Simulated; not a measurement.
**Optical response of HfO2**

Wanted: where HfO2 starts to absorb, how strongly, and its refractive index.

Method: DFT, PBE, plane-wave PAW, default files, scalar-relativistic, independent-particle optical response without local fields.

**1. The structure**

The structure is orthorhombic, space group Pca2_1 (No. 29). The conventional cell has a = 5.219 Å, b = 5.005 Å, c = 5.033 Å, α = 90.00°, β = 90.00°, γ = 90.00°. Hf has 7 O at 2.02 to 2.23 Å nearest. Nearest to O lie 3 Hf at 2.02 to 2.13 Å. O has 4 Hf at 2.11 to 2.23 Å nearest. Farther neighbours and most contacts between anions are not listed.

**2. Ground state and bands**

First the ground state: is it a metal or has it a gap?

This step: DFT, PBE, plane-wave PAW, default files, scalar-relativistic, ground state.

input.yaml

```yaml
crystal:
  lattice:
    - [5.21946336, 0.0, 0.0]
    - [0.0, 5.00476369, 0.0]
    - [0.0, 0.0, 5.03268505]
  atoms:
    - { symbol: Hf, position: [0.966994, 0.73252082, 0.74144035] }
    - { symbol: Hf, position: [0.533006, 0.73252082, 0.24144035] }
    - { symbol: Hf, position: [0.466994, 0.26747918, 0.74144035] }
    - { symbol: Hf, position: [0.033006, 0.26747918, 0.24144035] }
    - { symbol: O, position: [0.63212745, 0.9286454, 0.87926726] }
    - { symbol: O, position: [0.86787255, 0.9286454, 0.37926726] }
    - { symbol: O, position: [0.23394852, 0.53988305, 0.49229239] }
    - { symbol: O, position: [0.26605148, 0.53988305, 0.99229239] }
    - { symbol: O, position: [0.76605148, 0.46011695, 0.99229239] }
    - { symbol: O, position: [0.73394852, 0.46011695, 0.49229239] }
    - { symbol: O, position: [0.13212745, 0.0713546, 0.87926726] }
    - { symbol: O, position: [0.36787255, 0.0713546, 0.37926726] }
kpoints:
  mp_grid: { grid: [5, 5, 5] }
  band_path:
    path:
      - [[0.0, 0.0, 0.0], [0.0, 0.5, 0.0], [0.0, 0.5, 0.5], [0.0, 0.0, 0.5], [0.0, 0.0, 0.0], [0.5, 0.0, 0.0], [0.5, 0.5, 0.0], [0.5, 0.5, 0.5], [0.5, 0.0, 0.5], [0.5, 0.0, 0.0]]
      - [[0.0, 0.0, 0.5], [0.5, 0.0, 0.5]]
      - [[0.5, 0.5, 0.0], [0.0, 0.5, 0.0]]
      - [[0.0, 0.5, 0.5], [0.5, 0.5, 0.5]]
    npoints: 5
scf:
  occupations: { method: fermi_dirac, width: 0.05 }
  n_extra_bands: 16
hamiltonian:
  xc: pbe
  pseudopotentials: { kind: paw }
output:
  forces: true
  stress: true
  populations: true
  write_bands: true
```

Run with:

```sh
$ dft run input.yaml --threads 4 --pin off --max-ram 8192MiB --backend cpu --events-out ev --progress --plain --runs-dir out
```

Numbers of over 12 decimals in the logs are rounded to 6 here.

The program printed:

```text
scf.n_extra_bands = 16 over 76 filled bands (N_el = 152.0): the run solves 92 bands
Engine: dft, x86_64-unknown-linux-gnu
Pseudopotentials: kind: paw
Pseudopotential: Hf, paw, valence charge 26, recommended cutoff 420 eV (normal), Hf.paw
Pseudopotential: O, paw, valence charge 6, recommended cutoff 420 eV (normal), O.paw
Functional definition: PBE
  parameter kappa = 0.804
  parameter beta = 0.066725
  exchange = pbe_x(kappa = kappa, mu = beta*pi^2/3)
  correlation = pbe_c(beta = beta)
Crystal: 12 atoms, lattice volume = 131.465 Å³
Basis set: ecut = 420 eV, 2577 PW (Γ), exchange–correlation on 72×72×72 points (8 copies of the dense FFT grid, shifted against one another)
Bands: 92, of which v1, the nominal top of the filled ones, is band 76 counted from 1 (75 counted from 0)
Symmetry: 4 space group operations
Space group: Pca21 (ITA 29), of the structure as read, at distance tolerance 5.1e-5 Å
k-points: 27 of 125 (time reversal used)
Non-local potential: Hf, projectors of the file, l = 0: 3, l = 1: 2, l = 2: 2, l = 3: 3
Non-local potential: O, projectors of the file, l = 0: 2, l = 1: 2, l = 2: 1
PAW form: soft (Blöchl's): semilocal exchange-correlation on the pseudo side does not see the compensation charge
PAW one-centre angular grid: Hf, 590 points (default); XC on 64 Gauss nodes
PAW one-centre angular grid: O, 110 points (default); XC on 64 Gauss nodes
Initial density: superposition of atomic densities (neutral atoms: chi_scale 0, normalization atom), corrected by the library's trained network
Initial wavefunctions: pseudopotential atomic-orbital guess
Functional: x = pbe(κ = 0.804, μ = 0.219515), c = pbe(β = 0.066725)
SCF iter   1: F=—  HF=-67446.244060 eV  |F-HF|=—  |Δ(HF+E_count)|=         —  Δρ=3.55e-3  dr2=1.17e-2  ethr=1.77e-3  ⟨swp⟩=5.4  Hψ=7758  notcnv=0  defer=69
preconditioner: auto → Resta (q_TF=auto, 2.795 Å⁻¹)  ε∞=5.5  [insulator: Δε(μ)=4.536 eV  Ē_g=18.271 eV  σ=0.050 eV  W_gap=1.00  n_scr=52 (ndim 8)  ℏωp=38.9 eV  f_vac=0.038  D(μ)=0.00/eV (n_scr^D=0)  ε∞_Penn≈5.5]
SCF iter   2: F=—  HF=-67446.243906 eV  |F-HF|=—  |Δ(HF+E_count)|=   1.54e-4  Δρ=1.69e-3  dr2=1.50e-3  ethr=7.67e-6  ⟨swp⟩=2.0  Hψ=4482  notcnv=0  defer=83
SCF iter   3: F=—  HF=-67446.244471 eV  |F-HF|=—  |Δ(HF+E_count)|=   5.65e-4  Δρ=7.86e-4  dr2=4.72e-4  ethr=9.88e-7  ⟨swp⟩=2.0  Hψ=2931  notcnv=0  defer=83
SCF iter   4: F=—  HF=-67446.244724 eV  |F-HF|=—  |Δ(HF+E_count)|=   2.53e-4  Δρ=1.37e-4  dr2=2.80e-5  ethr=3.11e-7  ⟨swp⟩=2.0  Hψ=3865  notcnv=0  defer=83
SCF iter   5: F=—  HF=-67446.244983 eV  |F-HF|=—  |Δ(HF+E_count)|=   2.59e-4  Δρ=8.48e-5  dr2=7.60e-6  ethr=1.84e-8  ⟨swp⟩=2.0  Hψ=4280  notcnv=0  defer=83
SCF iter   6: F=—  HF=-67446.244982 eV  |F-HF|=—  |Δ(HF+E_count)|=   1.72e-6  Δρ=3.29e-5  dr2=1.46e-6  ethr=5.00e-9  ⟨swp⟩=2.0  Hψ=3541  notcnv=0  defer=83
SCF iter   7: F=—  HF=-67446.244982 eV  |F-HF|=—  |Δ(HF+E_count)|=   4.34e-7  Δρ=9.24e-6  dr2=1.17e-7  ethr=9.60e-10  ⟨swp⟩=2.0  Hψ=3849  notcnv=0  defer=83
SCF iter   8: F=-67446.244982 eV  HF=-67446.244982 eV  |F-HF|=4.99e-9  |Δ(HF+E_count)|=   2.06e-8  Δρ=3.24e-6  dr2=1.37e-8  ethr=6.58e-11  ⟨swp⟩=10.1  Hψ=10448  notcnv=0
SCF 1 converged in 8 iterations: F = -67446.244982 eV  dr2 = 1.37e-8
  greatest PAW one-centre occupation: 0.999 electrons in one spin orbital (limit 2), on the Hf atom at site 3 (counted from 0), in its partial waves of l = 0
NSCF: frozen V_eff on 64 k-points
SCF converged after 8 iterations
Free energy (F): -67446.244982 eV
Harris-Foulkes:  -67446.244982 eV  (|F-HF|=4.99e-9)
Internal energy: -67446.244982 eV  (E = F + TS)
E sigma→0 (E₀):  -67446.244982 eV
Fermi energy:    17.454923 eV
--- Per-component energies (eV) ---
  E_band       = 178.532449
  E_kinetic    = 3097.858086
  E_local      = -23356.261513  (includes V_loc(G=0)·N_el)
  E_nonlocal   = -4586.468228
  E_hartree    = 10717.974150
  E_xc         = -1793.916204
  E_vxc        = -1822.955257  (∫ρ·V_xc dr)
  E_paw        = -28975.856887  (= ΣΔE_a)
  E_vpaw       = 5410.398671  (= ΣTr[D̂ρ^β])
  E_aug_tail   = 0.019849  (compensation charges beyond the density's cutoff)
  E_ewald      = -22549.594236
  E_smearing   = -0.000000  (= −TS)
  E_closure    = -0.000000  (closes the sum)
  Σ components = -67446.244982   (vs F -67446.244982, Δ=0.00e0)
--- Forces (eV/Å), atoms counted from 1 ---
  atom   1  Hf     0.05242249    -0.02688503     0.08950379
  atom   2  Hf    -0.05242249    -0.02688503     0.08950379
  atom   3  Hf     0.05242249     0.02688503     0.08950379
  atom   4  Hf    -0.05242249     0.02688503     0.08950379
  atom   5  O     -0.02968173    -0.03400368    -0.01108481
  atom   6  O      0.02968173    -0.03400368    -0.01108481
  atom   7  O      0.03440703     0.07916115    -0.07841571
  atom   8  O     -0.03440703     0.07916115    -0.07841571
  atom   9  O     -0.03440703    -0.07916115    -0.07841571
  atom  10  O      0.03440703    -0.07916115    -0.07841571
  atom  11  O     -0.02968173     0.03400368    -0.01108481
  atom  12  O      0.02968173     0.03400368    -0.01108481
  max |Σ_I F_I| component: 1.31e-5 eV/Å
--- Stress (GPa, compression-positive) ---
        9.831353       0.000000       0.000000
        0.000000       9.931503       0.000000
        0.000000       0.000000       9.508959
  P = ⅓ Tr σ = 9.7573 GPa (97.573 kbar)
--- Band table (eV; the first three rows and the last of 27) ---
  k-point 0: bands = [... 72 lower, 14.5594, 15.0744, 15.1895, 15.2397, 20.2376, 20.4950, 20.6013, 21.0321, ... 12 higher]
  k-point 1: bands = [... 72 lower, 14.3295, 15.0117, 15.1192, 15.1412, 20.1111, 20.4903, 20.5186, 20.9786, ... 12 higher]
  k-point 2: bands = [... 72 lower, 14.7729, 14.9675, 15.0031, 15.0062, 19.9199, 20.0990, 20.5395, 20.7087, ... 12 higher]
  k-point 26: bands = [... 72 lower, 14.2323, 14.4590, 14.5084, 14.6790, 19.7796, 20.0631, 20.0879, 20.3693, ... 12 higher]
--- Löwdin populations: 12 sites ---
  site symbol       q [e]
     0     Hf     24.5824
     1     Hf     24.5824
     2     Hf     24.5824
     3     Hf     24.5824
     4      O      6.6636
     5      O      6.6636
     6      O      6.6615
     7      O      6.6615
     8      O      6.6615
     9      O      6.6615
    10      O      6.6636
    11      O      6.6636
  spilling = 0.002433 (of n_electrons = 152.000000)
```

Wall time 14 s (4 threads of Intel Xeon Platinum 8375C at 2.90GHz (Ice Lake), shared host); peak memory 1.2 GiB; 56 s of CPU time.

This step gave:

```
free energy                  : -67446.2450 eV
Fermi energy                 : 17.45 eV
gap by band count            : 4.498 eV
electrons                    : 152
symmetry operations          : 4
pressure                     : 9.757 GPa
gap on the k-mesh            : 4.498 eV
volume                       : 131.5 Å³
gap on the path              : 4.560 eV
least direct gap on the path : 4.672 eV
```

There is a gap, 4.56 eV on the path, so no carriers' term is needed. The cell is left with a pressure of 9.8 GPa and forces up to 0.12 eV/Å, as it stands unrelaxed at this level.

Electronic bands along the path, in eV, zero at the Fermi level; v1 is the highest filled band, c1 the lowest empty one:

| point | v4 | v3 | v2 | v1 | c1 | c2 | c3 | c4 |
| --- | --- | --- | --- | --- | --- | --- | --- | --- |
| Γ | -2.90 | -2.38 | -2.27 | -2.21 | 2.78 | 3.04 | 3.15 | 3.58 |
| 0.40 of the way | -2.94 | -2.76 | -2.38 | -2.26 | 2.76 | 2.91 | 3.19 | 3.23 |
| X | -3.01 | -2.60 | -2.40 | -2.33 | 2.36 | 2.73 | 2.81 | 3.44 |
| 0.60 of the way | -3.06 | -3.06 | -2.52 | -2.44 | 2.41 | 2.62 | 2.70 | 3.11 |
| S | -3.22 | -3.22 | -2.57 | -2.57 | 2.38 | 2.38 | 2.78 | 2.78 |
| 0.40 of the way | -3.00 | -3.00 | -2.50 | -2.50 | 2.38 | 2.38 | 2.96 | 2.96 |
| Y | -2.55 | -2.55 | -2.47 | -2.47 | 2.50 | 2.50 | 3.15 | 3.15 |
| 0.60 of the way | -3.12 | -2.44 | -2.34 | -2.31 | 2.66 | 3.04 | 3.06 | 3.52 |
| Γ | -2.90 | -2.38 | -2.27 | -2.21 | 2.78 | 3.04 | 3.15 | 3.58 |
| 0.60 of the way | -2.85 | -2.75 | -2.58 | -2.50 | 2.92 | 3.06 | 3.33 | 3.50 |
| Z | -2.89 | -2.89 | -2.59 | -2.59 | 3.04 | 3.04 | 3.46 | 3.46 |
| 0.60 of the way | -2.81 | -2.81 | -2.68 | -2.68 | 2.67 | 2.67 | 3.16 | 3.16 |
| U | -2.83 | -2.83 | -2.68 | -2.68 | 2.54 | 2.54 | 2.99 | 2.99 |
| 0.60 of the way | -3.25 | -3.25 | -2.81 | -2.81 | 2.39 | 2.39 | 2.96 | 2.96 |
| R | -3.04 | -3.04 | -3.04 | -3.04 | 2.52 | 2.52 | 2.52 | 2.52 |
| 0.60 of the way | -3.06 | -3.06 | -2.73 | -2.73 | 2.69 | 2.69 | 3.12 | 3.12 |
| T | -2.90 | -2.90 | -2.90 | -2.90 | 3.04 | 3.04 | 3.04 | 3.04 |
| 0.60 of the way | -2.97 | -2.97 | -2.68 | -2.68 | 2.97 | 2.97 | 3.44 | 3.44 |
| Z | -2.89 | -2.89 | -2.59 | -2.59 | 3.04 | 3.04 | 3.46 | 3.46 |
| jump to Y | -2.55 | -2.55 | -2.47 | -2.47 | 2.50 | 2.50 | 3.15 | 3.15 |
| 0.60 of the way | -2.75 | -2.75 | -2.71 | -2.71 | 2.71 | 2.71 | 3.29 | 3.29 |
| T | -2.90 | -2.90 | -2.90 | -2.90 | 3.04 | 3.04 | 3.04 | 3.04 |
| jump to U | -2.83 | -2.83 | -2.68 | -2.68 | 2.54 | 2.54 | 2.99 | 2.99 |
| 0.40 of the way | -3.06 | -2.91 | -2.62 | -2.46 | 2.44 | 2.66 | 2.78 | 3.21 |
| X | -3.01 | -2.60 | -2.40 | -2.33 | 2.36 | 2.73 | 2.81 | 3.44 |
| jump to S | -3.22 | -3.22 | -2.57 | -2.57 | 2.38 | 2.38 | 2.78 | 2.78 |

**3. Spectrum**

The spectrum is a sum over vertical transitions between filled and empty bands at the fixed density, so many empty bands are needed.

This step: DFT, PBE, plane-wave PAW, default files, scalar-relativistic, independent-particle optical response without local fields.

input.yaml, the sections that differ from step 2:

```yaml
kpoints:
  mp_grid: { grid: [5, 5, 5] }
scf:
  occupations: { method: fixed }
output:
  optics:
    e_range: [0, 14]
    de: 0.05
    sigma: 0.1
    nscf_kmesh: { grid: [4, 4, 4] }
    bands: { spectra_wanted_up_to: 14 }
# crystal, hamiltonian: as in step 2
```

The program printed:

```text
[...]
Crystal: 12 atoms, lattice volume = 131.465 Å³
Basis set: ecut = 420 eV, 2577 PW (Γ)
Bands: 92, of which v1, the nominal top of the filled ones, is band 76 counted from 1 (75 counted from 0)
Symmetry: 4 space group operations
[...]
k-points: 27 of 125 (time reversal used)
[...]
SCF iter   1: F=—  HF=-67446.244289 eV  |F-HF|=—  |Δ(HF+E_count)|=         —  Δρ=3.55e-3  dr2=1.16e-2  ethr=1.77e-3  ⟨swp⟩=4.1  Hψ=6897  notcnv=0  defer=271
[...]
SCF iter  11: F=-67446.244942 eV  HF=-67446.244942 eV  |F-HF|=0.00e0  |Δ(HF+E_count)|=  2.91e-11  Δρ=6.79e-8  dr2=5.23e-12  ethr=1.00e-12  ⟨swp⟩=10.3  Hψ=9785  notcnv=0
SCF 1 converged in 11 iterations: F = -67446.244942 eV  dr2 = 5.23e-12
[...]
NSCF: frozen V_eff on 27 k-points
output.optics: what the bands over the 125 summed would add to eps1, eps2 and the energy-loss function is held between a lower and an upper bound (9 Lanczos steps). eps1, eps2 and their loss function (loss_summed_bands) are given on every row as the summed bands alone make them. Along an axis, on a row where the two bounds hold the loss function to about 1 % of the greater of itself and 0.5 % of |1/eps|, its cell (loss_completed) is given, with the completed eps1 and eps2 that it is formed of (a cell that is left empty reads nan in the table and null in the record). The two bounds hold it so along every axis on all 281 rows up to 14.000 eV. [rest of the remark cut]
SCF converged after 11 iterations
Free energy (F): -67446.244942 eV
[...]
Internal energy: -67446.244942 eV  (E = F + TS)
E sigma→0 (E₀):  -67446.244942 eV
Fermi energy:    15.239693 eV
[...]
--- Band table (eV; the first three rows and the last of 27) ---
  k-point 0: bands = [... 72 lower, 14.5594, 15.0744, 15.1895, 15.2397, 20.2376, 20.4951, 20.6013, 21.0321, ... 12 higher]
  k-point 1: bands = [... 72 lower, 14.3295, 15.0118, 15.1192, 15.1412, 20.1111, 20.4903, 20.5186, 20.9786, ... 12 higher]
  k-point 2: bands = [... 72 lower, 14.7729, 14.9675, 15.0031, 15.0062, 19.9199, 20.0990, 20.5395, 20.7087, ... 12 higher]
  k-point 26: bands = [... 72 lower, 14.2323, 14.4590, 14.5084, 14.6790, 19.7796, 20.0631, 20.0879, 20.3694, ... 12 higher]
```

Elapsed: 94 s, on 4 threads; peak memory 2.8 GiB.

This step gave:

```
electronic dielectric constant ε∞, mean over x, y and z (by symmetry where fewer were run) : 5.240
absorption onset, first axis (α over 10⁴ cm⁻¹, or the direct gap if that lies higher)      : 4.844 eV
main peak of Im epsilon, first axis                                                        : 9.355 eV
least direct gap on the mesh                                                               : 4.682 eV
bands summed                                                                               : 125
spectra valid up to                                                                        : 23.54 eV
program's estimate of the k-sum error in Im epsilon                                        : 0.13 %
electrons in the f-sum                                                                     : 67.19
```

The Im ε has structure finer than the step of the table below, so its rows give means over 0.5 eV, whole bins alone (the curve runs from 0 to 14 eV). Peaks (eV: height): E ∥ x 6.70: 6.39, 7.65: 6.72, 9.35: 8.75; E ∥ y 5.75: 6.71, 7.60: 9.05, 9.25: 6.98, 10.20: 7.18; E ∥ z 7.60: 7.96, 8.35: 7.34, 10.20: 8.11.

Im ε against photon energy; means over each step:

| photon energy (eV) | E ∥ x | E ∥ y | E ∥ z |
| --- | --- | --- | --- |
| 4.0 | 0 | 0 | 0 |
| 4.5 | 0.00318 | 0.0379 | 0.00280 |
| 5.0 | 0.710 | 1.34 | 0.785 |
| 5.5 | 3.65 | 4.68 | 3.27 |
| 6.0 | 4.13 | 5.42 | 3.79 |
| 6.5 | 5.55 | 6.45 | 5.68 |
| 7.0 | 5.54 | 6.56 | 6.15 |
| 7.5 | 6.40 | 8.20 | 7.11 |
| 8.0 | 6.06 | 7.51 | 6.57 |
| 8.5 | 6.00 | 6.25 | 6.36 |
| 9.0 | 7.33 | 6.73 | 6.76 |
| 9.5 | 8.29 | 6.11 | 7.53 |
| 10.0 | 7.06 | 6.45 | 7.99 |
| 10.5 | 6.68 | 6.47 | 7.46 |
| 11.0 | 5.53 | 5.11 | 5.60 |
| 11.5 | 4.00 | 4.07 | 4.54 |
| 12.0 | 3.41 | 3.75 | 2.98 |
| 12.5 | 2.56 | 2.76 | 2.21 |
| 13.0 | 1.98 | 1.91 | 1.66 |
| 13.5 | 1.59 | 1.41 | 1.23 |

Table of Re ε by photon energy:

| photon energy (eV) | E ∥ x | E ∥ y | E ∥ z |
| --- | --- | --- | --- |
| 0.0 | 5.14 | 5.41 | 5.17 |
| 0.5 | 5.16 | 5.43 | 5.18 |
| 1.0 | 5.20 | 5.47 | 5.22 |
| 1.5 | 5.27 | 5.56 | 5.29 |
| 2.0 | 5.38 | 5.68 | 5.40 |
| 2.5 | 5.53 | 5.86 | 5.56 |
| 3.0 | 5.74 | 6.11 | 5.77 |
| 3.5 | 6.03 | 6.47 | 6.06 |
| 4.0 | 6.47 | 7.01 | 6.49 |
| 4.5 | 7.19 | 8.00 | 7.22 |
| 5.0 | 9.00 | 9.44 | 9.07 |
| 5.5 | 9.80 | 11.6 | 8.73 |
| 6.0 | 7.63 | 6.84 | 8.21 |
| 6.5 | 7.81 | 7.47 | 8.32 |
| 7.0 | 5.79 | 5.79 | 6.23 |
| 7.5 | 5.66 | 5.93 | 6.31 |
| 8.0 | 3.71 | 2.57 | 3.94 |
| 8.5 | 4.27 | 2.24 | 2.67 |
| 9.0 | 4.15 | 2.33 | 4.05 |
| 9.5 | 1.74 | 0.980 | 2.77 |
| 10.0 | 1.04 | 1.91 | 1.13 |
| 10.5 | -0.275 | -0.282 | -0.609 |
| 11.0 | -1.61 | -1.52 | -2.03 |
| 11.5 | -1.44 | -0.958 | -2.30 |
| 12.0 | -1.43 | -1.26 | -2.15 |
| 12.5 | -1.02 | -1.60 | -1.52 |
| 13.0 | -0.981 | -1.09 | -1.15 |
| 13.5 | -0.312 | -0.530 | -0.520 |
| 14.0 | -0.184 | 0.0411 | -0.169 |

Values under 1 per cm are given as 1. The absorption coefficient by photon energy:

| photon energy (eV) | E ∥ x (1/cm) | E ∥ y (1/cm) | E ∥ z (1/cm) |
| --- | --- | --- | --- |
| 0.000 | 1 | 1 | 1 |
| 0.500 | 1 | 1 | 1 |
| 1.000 | 1 | 1 | 1 |
| 1.500 | 1 | 1 | 1 |
| 2.000 | 1 | 1 | 1 |
| 2.500 | 1 | 1 | 1 |
| 3.000 | 1 | 1 | 1 |
| 3.500 | 1 | 1 | 1 |
| 4.000 | 1 | 1 | 1 |
| 4.500 | 1.56 | 9.53 | 1.16 |
| 5.000 | 40943 | 1.2e5 | 37896 |
| 5.500 | 3.7e5 | 4.1e5 | 3.2e5 |
| 6.000 | 4.4e5 | 5.6e5 | 4.0e5 |
| 6.500 | 6.2e5 | 7.3e5 | 6.2e5 |
| 7.000 | 7.1e5 | 8.4e5 | 7.7e5 |
| 7.500 | 9.1e5 | 1.2e6 | 9.5e5 |
| 8.000 | 1.1e6 | 1.3e6 | 1.1e6 |
| 8.500 | 1.0e6 | 1.3e6 | 1.3e6 |
| 9.000 | 1.3e6 | 1.4e6 | 1.3e6 |
| 9.500 | 1.8e6 | 1.5e6 | 1.6e6 |
| 10.000 | 1.7e6 | 1.6e6 | 1.9e6 |
| 10.500 | 2.0e6 | 1.9e6 | 2.2e6 |
| 11.000 | 2.1e6 | 2.0e6 | 2.2e6 |
| 11.500 | 1.9e6 | 1.8e6 | 2.2e6 |
| 12.000 | 1.9e6 | 1.9e6 | 2.1e6 |
| 12.500 | 1.7e6 | 2.0e6 | 1.8e6 |
| 13.000 | 1.7e6 | 1.7e6 | 1.7e6 |
| 13.500 | 1.3e6 | 1.4e6 | 1.3e6 |
| 14.000 | 1.4e6 | 1.2e6 | 1.2e6 |

The loss function −Im 1/ε at q → 0 has structure finer than the step of the table below, so its rows give means over 0.5 eV, whole bins alone (the curve runs from 0 to 14 eV). Peaks (eV: height): E ∥ x 13.55: 0.669; E ∥ z 13.70: 0.795.

The loss function −Im 1/ε at q → 0 by energy loss; means over each step:

| energy loss (eV) | E ∥ x | E ∥ y | E ∥ z |
| --- | --- | --- | --- |
| 4.0 | 0 | 0 | 0 |
| 4.5 | 5.3e-5 | 4.7e-4 | 4.6e-5 |
| 5.0 | 0.00806 | 0.0142 | 0.00841 |
| 5.5 | 0.0378 | 0.0341 | 0.0380 |
| 6.0 | 0.0544 | 0.0641 | 0.0457 |
| 6.5 | 0.0627 | 0.0662 | 0.0578 |
| 7.0 | 0.0838 | 0.0828 | 0.0777 |
| 7.5 | 0.0879 | 0.0832 | 0.0853 |
| 8.0 | 0.111 | 0.118 | 0.108 |
| 8.5 | 0.105 | 0.139 | 0.124 |
| 9.0 | 0.101 | 0.131 | 0.110 |
| 9.5 | 0.114 | 0.158 | 0.116 |
| 10.0 | 0.140 | 0.146 | 0.122 |
| 10.5 | 0.149 | 0.154 | 0.131 |
| 11.0 | 0.168 | 0.184 | 0.162 |
| 11.5 | 0.221 | 0.231 | 0.178 |
| 12.0 | 0.250 | 0.238 | 0.222 |
| 12.5 | 0.324 | 0.276 | 0.307 |
| 13.0 | 0.424 | 0.396 | 0.417 |
| 13.5 | 0.601 | 0.619 | 0.687 |

The reflectivity at normal incidence has structure finer than the step of the table below, so its rows give means over 0.5 eV, whole bins alone (the curve runs from 0 to 14 eV). Peaks (eV: height): E ∥ x 5.50: 29.2, 6.60: 29.1, 7.65: 28.9, 11.30: 41.0; E ∥ y 5.55: 32.6, 7.60: 34.5, 9.30: 32.5, 10.95: 39.4, 12.60: 40.8; E ∥ z 7.60: 31.9, 11.85: 47.3.

Table of reflectivity at normal incidence by photon energy; means over each step:

| photon energy (eV) | E ∥ x (%) | E ∥ y (%) | E ∥ z (%) |
| --- | --- | --- | --- |
| 0.5 | 15.1 | 15.9 | 15.2 |
| 1.0 | 15.2 | 16.1 | 15.3 |
| 1.5 | 15.5 | 16.4 | 15.5 |
| 2.0 | 15.8 | 16.7 | 15.9 |
| 2.5 | 16.3 | 17.3 | 16.3 |
| 3.0 | 16.9 | 18.0 | 17.0 |
| 3.5 | 17.8 | 19.0 | 17.8 |
| 4.0 | 19.0 | 20.4 | 19.1 |
| 4.5 | 20.9 | 23.0 | 21.0 |
| 5.0 | 24.9 | 26.4 | 25.1 |
| 5.5 | 27.8 | 31.1 | 26.4 |
| 6.0 | 25.8 | 27.7 | 26.3 |
| 6.5 | 28.3 | 29.8 | 29.1 |
| 7.0 | 26.5 | 28.9 | 28.3 |
| 7.5 | 28.4 | 32.7 | 30.1 |
| 8.0 | 27.0 | 32.0 | 28.5 |
| 8.5 | 26.9 | 28.7 | 28.1 |
| 9.0 | 30.5 | 30.2 | 29.1 |
| 9.5 | 35.4 | 30.4 | 32.0 |
| 10.0 | 34.3 | 30.7 | 35.7 |
| 10.5 | 36.9 | 36.2 | 40.2 |
| 11.0 | 39.8 | 38.2 | 41.7 |
| 11.5 | 38.0 | 34.7 | 43.6 |
| 12.0 | 37.7 | 36.6 | 45.8 |
| 12.5 | 35.6 | 40.1 | 41.6 |
| 13.0 | 33.1 | 36.6 | 38.8 |
| 13.5 | 23.2 | 28.7 | 29.3 |

From ε follow the optical constants at some laser and lamp lines:

| wavelength (nm) | n x | k x | R (%) x | 1/α x | n y | k y | R (%) y | 1/α y |
| --- | --- | --- | --- | --- | --- | --- | --- | --- |
| 1550 | 2.28 | 0.000 | 15.2 | over 1 mm | 2.33 | 0.000 | 16.0 | over 1 mm |
| 1064 | 2.28 | 0.000 | 15.3 | over 1 mm | 2.34 | 0.000 | 16.2 | over 1 mm |
| 800 | 2.30 | 0.000 | 15.5 | over 1 mm | 2.36 | 0.000 | 16.4 | over 1 mm |
| 633 | 2.32 | 0.000 | 15.8 | over 1 mm | 2.38 | 0.000 | 16.7 | over 1 mm |
| 405 | 2.40 | 0.000 | 17.0 | over 1 mm | 2.48 | 0.000 | 18.1 | over 1 mm |
| 365 | 2.44 | 0.000 | 17.6 | over 1 mm | 2.53 | 0.000 | 18.7 | over 1 mm |
| 248 | 3.00 | 0.080 | 25.0 | 245 nm | 3.08 | 0.230 | 26.2 | 86 nm |

Rows near the edge hang on the gap, which this functional as a rule makes too small, and phonon-assisted absorption is left out.

Through 1 µm of it, D65 light comes out colourless, dimmed by reflection (x = 0.314, y = 0.330; 72 % transmitted).

The f-sum over the summed bands holds 67.2 of the cell's 152 electrons outside the frozen cores, 104 of which lie in bands more than 12 eV below the Fermi level, whose transitions come at higher energies. Up to 14 eV the strength has a mean oscillator energy of 8.9 eV, and these transitions give 78 % of ε∞ − 1 along x; the rest comes from higher ones.

(Part 1 of 2 ends here.)

[Logs are printed without paths, hosts, clocks, repeated set-up lines and the standing remarks that a program may print on its own settings, such as how far it seeks lower states.]

[Hosts, paths, dates, database ids (printed as entryN), source tags and the programs' standing remarks are cut or masked in the printed files.]
